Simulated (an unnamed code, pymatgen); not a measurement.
**Powder indexing, worked**

A single-phase powder gives the lines below with neutrons of λ = 1 Å. It contains Pb and Sb. Its calculated density is 9.68 g/cm³.

Simulated with pymatgen: kinematic powder neutron diffraction, constant wavelength, bound coherent scattering lengths of natural elements, Lorentz factor 1/(sin² θ cos θ), nuclear scattering alone; no thermal factor. Listed are lines of intensity 1 or more between 2° and 45°.

2θ in degrees (relative intensity): 6.867 (7.0), 16.019 (10), 17.328 (7.2), 18.659 (100), 20.700 (41), 21.176 (15), 22.192 (97), 24.601 (70), 25.570 (2.1), 27.119 (2.2), 27.197 (1.0), 27.719 (2.1), 29.495 (6.4), 32.363 (69), 32.679 (13), 32.875 (20), 33.689 (8.3), 35.069 (36), 35.778 (1.1), 36.997 (1.1), 37.395 (4.9), 38.774 (1.9), 39.168 (29), 39.370 (3.0), 40.013 (47), 40.506 (13), 41.070 (45), 41.329 (4.3), 41.894 (59), 42.116 (6.4), 42.159 (11), 44.886 (1.8)

**Task.** Index the lines, give the cell and say what the absences tell of the space group.

A cell with tetragonal axes accounts for every line: 1/d² = (h² + k²)/a² + l²/c². Least squares over the listed lines gives 1/a² = 0.045386 and 1/c² = 0.003586 Å⁻².

| 2θ (°) | 1/d² obs | hkl | 1/d² calc |
| --- | --- | --- | --- |
| 6.867 | 0.01435 | 002 | 0.01435 |
| 16.019 | 0.07766 | 103 | 0.07766 |
| 17.328 | 0.09077 | 110 | 0.09077 |
| 18.659 | 0.10512 | 112 | 0.10512 |
| 20.700 | 0.12911 | 006 | 0.12911 |
| 21.176 | 0.13505 | 105 | 0.13504 |
| 22.192 | 0.14815 | 114 | 0.14815 |
| 24.601 | 0.18154 | 200 | 0.18154 |
| 25.570 | 0.19588 | 202 | 0.19589 |
| 27.119 | 0.21988 | 116 | 0.21988 |
| 27.197 | 0.22112 | 107 | 0.22112 |
| 27.719 | 0.22952 | 008 | 0.22952 |
| 29.495 | 0.25920 | 213 | 0.25921 |
| 32.363 | 0.31065 | 206 | 0.31065 |
| 32.679 | 0.31658 | 215 | 0.31659 |
| 32.875 | 0.32029 | 118 | 0.32030 |
| 33.689 | 0.33588 | 109 | 0.33588 |
| 35.069 | 0.36308 | 220 | 0.36309 |
| 35.778 | 0.37742 | 222 | 0.37743 |
| 36.997 | 0.40267 | 217 | 0.40266 |
| 37.395 | 0.41106 | 208 | 0.41107 |
| 38.774 | 0.44076 | 303 | 0.44075 |
| 39.168 | 0.44941 | 1 1 10 | 0.44940 |
| 39.370 | 0.45387 | 310 | 0.45386 |
| 40.013 | 0.46820 | 312 | 0.46820 |
| 40.506 | 0.47932 | 1 0 11 | 0.47933 |
| 41.070 | 0.49219 | 226 | 0.49219 |
| 41.329 | 0.49814 | 305 | 0.49813 |
| 41.894 | 0.51124 | 314 | 0.51124 |
| 42.116 | 0.51642 | 0 0 12 | 0.51643 |
| 42.159 | 0.51743 | 219 | 0.51742 |
| 44.886 | 0.58298 | 316 | 0.58297 |

Cell: a = 4.6940 Å, c = 16.6984 Å; volume 367.9 Å³.

All indices obey h+k+l=2n, so the lattice is body-centred (I). The space group sets no further condition on zones or rows. Absences alone leave I4, I-4, I4/m, I422, I4mm, I-4m2, I-42m and I4/mmm; intensities must choose among them.

The cell's mass is ρV/1.6605 = 2145 u, which 4 × SbPb2 (536.16 u each) matches.

The pattern was computed from this structure, SbPb2, I4/mmm (no. 139):

| site | atom | x | y | z |
| --- | --- | --- | --- | --- |
| 4c | Pb | 0 | 1/2 | 0 |
| 4e | Pb | 1/2 | 1/2 | 0.3295 |
| 4e | Sb | 1/2 | 1/2 | 0.1428 |

A made-up structure: cell and coordinates come from a PBEsol relaxation of a made-up starting structure.

Measured cost of the runs behind these results (SbPb2), all on 4 threads of AMD EPYC 9B45 (Zen 5), shared host:

| program | run | level | atoms | k-mesh | cutoff | wall time |
| --- | --- | --- | --- | --- | --- | --- |
| pymatgen | neutron powder pattern | – | – | – | – | 0.86 s |
| unnamed code | cell relaxation | PBEsol | 6 | 8×8×8 | 420 eV | 11 s |

[A formula made up here can match a known compound.]
